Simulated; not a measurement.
## LaGaS3 (model cell, started as cubic perovskite with Ga in the octahedra), mode at Γ of 43.1i cm⁻¹, pattern of space group no. 5: energy from the parent against largest atomic shift, fitted and tested on a withheld row

System: LaGaS3 (model cell, started as cubic perovskite with Ga in the octahedra), mode at Γ of 43.1i cm⁻¹, pattern of space group no. 5, 2 La, 2 Ga and 6 S in the cell. Cell as run: a = 6.420, b = 6.420, c = 6.420 Å, angles 64.5, 64.5, 64.5°, 10 atoms. From the study “LaGaS3 in R-3c, a phase reached by a soft mode: following an unstable mode”.

Method: DFT PBEsol, scalar-relativistic, plane waves, PAW; PAW set soft_1. Settings shared by all rows: cutoff 420 eV. How so shallow a well moves with the k mesh was not tested. Each path keeps the symmetry of its pattern, so a lower phase may lie along a pattern not tried. An optical mode within 15 cm⁻¹ of zero is at the mercy of small errors in the force constants, and even its sign is uncertain. Spin-orbit coupling is left out, which can matter for the heavy elements here.

Computed values, one withheld:

| largest atomic shift (Å) | energy from the parent (meV/atom) |
| --- | --- |
| 0 | 0.000 |
| 0.04 | -0.073 |
| 0.08 | -0.252 |
| 0.14 | ? |
| 0.22 | 0.665 |
| 0.32 | 7.926 |

**Question.** Fit the rows given and predict the energy from the parent at largest atomic shift = 0.14 Å.

**Law.** Measured from the parent, where it is zero, the energy is expanded in even powers of the amplitude, as for a mode whose two signs are alike. In symbols, E = c2 u² + c4 u⁴ + c6 u⁶, with energy from the parent in meV/atom.

**Fit.** Least squares on 4 rows gives c2 = -47.7435, c4 = 1313.5 and c6 = -892.324.

| largest atomic shift (Å) | computed | fit | computed − fit |
| --- | --- | --- | --- |
| 0.04 | -0.073 | -0.0730 | 0.0000 |
| 0.08 | -0.252 | -0.2520 | 0.0000 |
| 0.22 | 0.665 | 0.6650 | 0.0000 |
| 0.32 | 7.926 | 7.9260 | 0.0000 |

The quadratic term is negative, so the parent is unstable along this mode; the fit's minimum lies at u = 0.136 Å, 0.439 meV/atom down.

**Prediction.** At largest atomic shift = 0.14 Å the law predicts -0.4379 meV/atom. The computed value is -0.437 meV/atom, 0.0009 above the prediction. The row lies between fitted rows, so this is an interpolation.

Measured cost of this study's runs, whether or not they are used above (PBEsol, LaGaS3, cutoff 420 eV), all on 8 threads of Arm Neoverse V1, shared host:

| run | atoms | k-mesh | q-mesh | runs | wall time |
| --- | --- | --- | --- | --- | --- |
| SCF | 5 | 4×4×4 to 8×8×8 | – | 2 | 0.73 to 1.3 s each |
| cell relaxation | 5 | 8×8×8 | – | 3 | 2.5 to 5.4 s each |
| DFPT phonons | 5 | 8×8×8 | various | 2 | 30 s to 11 min each |
| SCF | 10 | 6×6×6 to 8×8×8 | – | 38 | 3.9 to 22 s each |
| cell relaxation | 10 | 4×4×4 to 8×8×8 | – | 8 | 10 s to 2.8 min each |
| DFPT phonons | 10 | 4×4×4 to 8×8×8 | – | 4 | 4.4 to 16 min each |
| SCF | 20 | 6×6×6 | – | 8 | 13 to 18 s each |
| cell relaxation | 20 | 6×6×6 | – | 1 | 2.4 min |

[Hosts, paths, dates, database ids (printed as entryN), source tags and the programs' standing remarks are cut or masked in the printed files.]
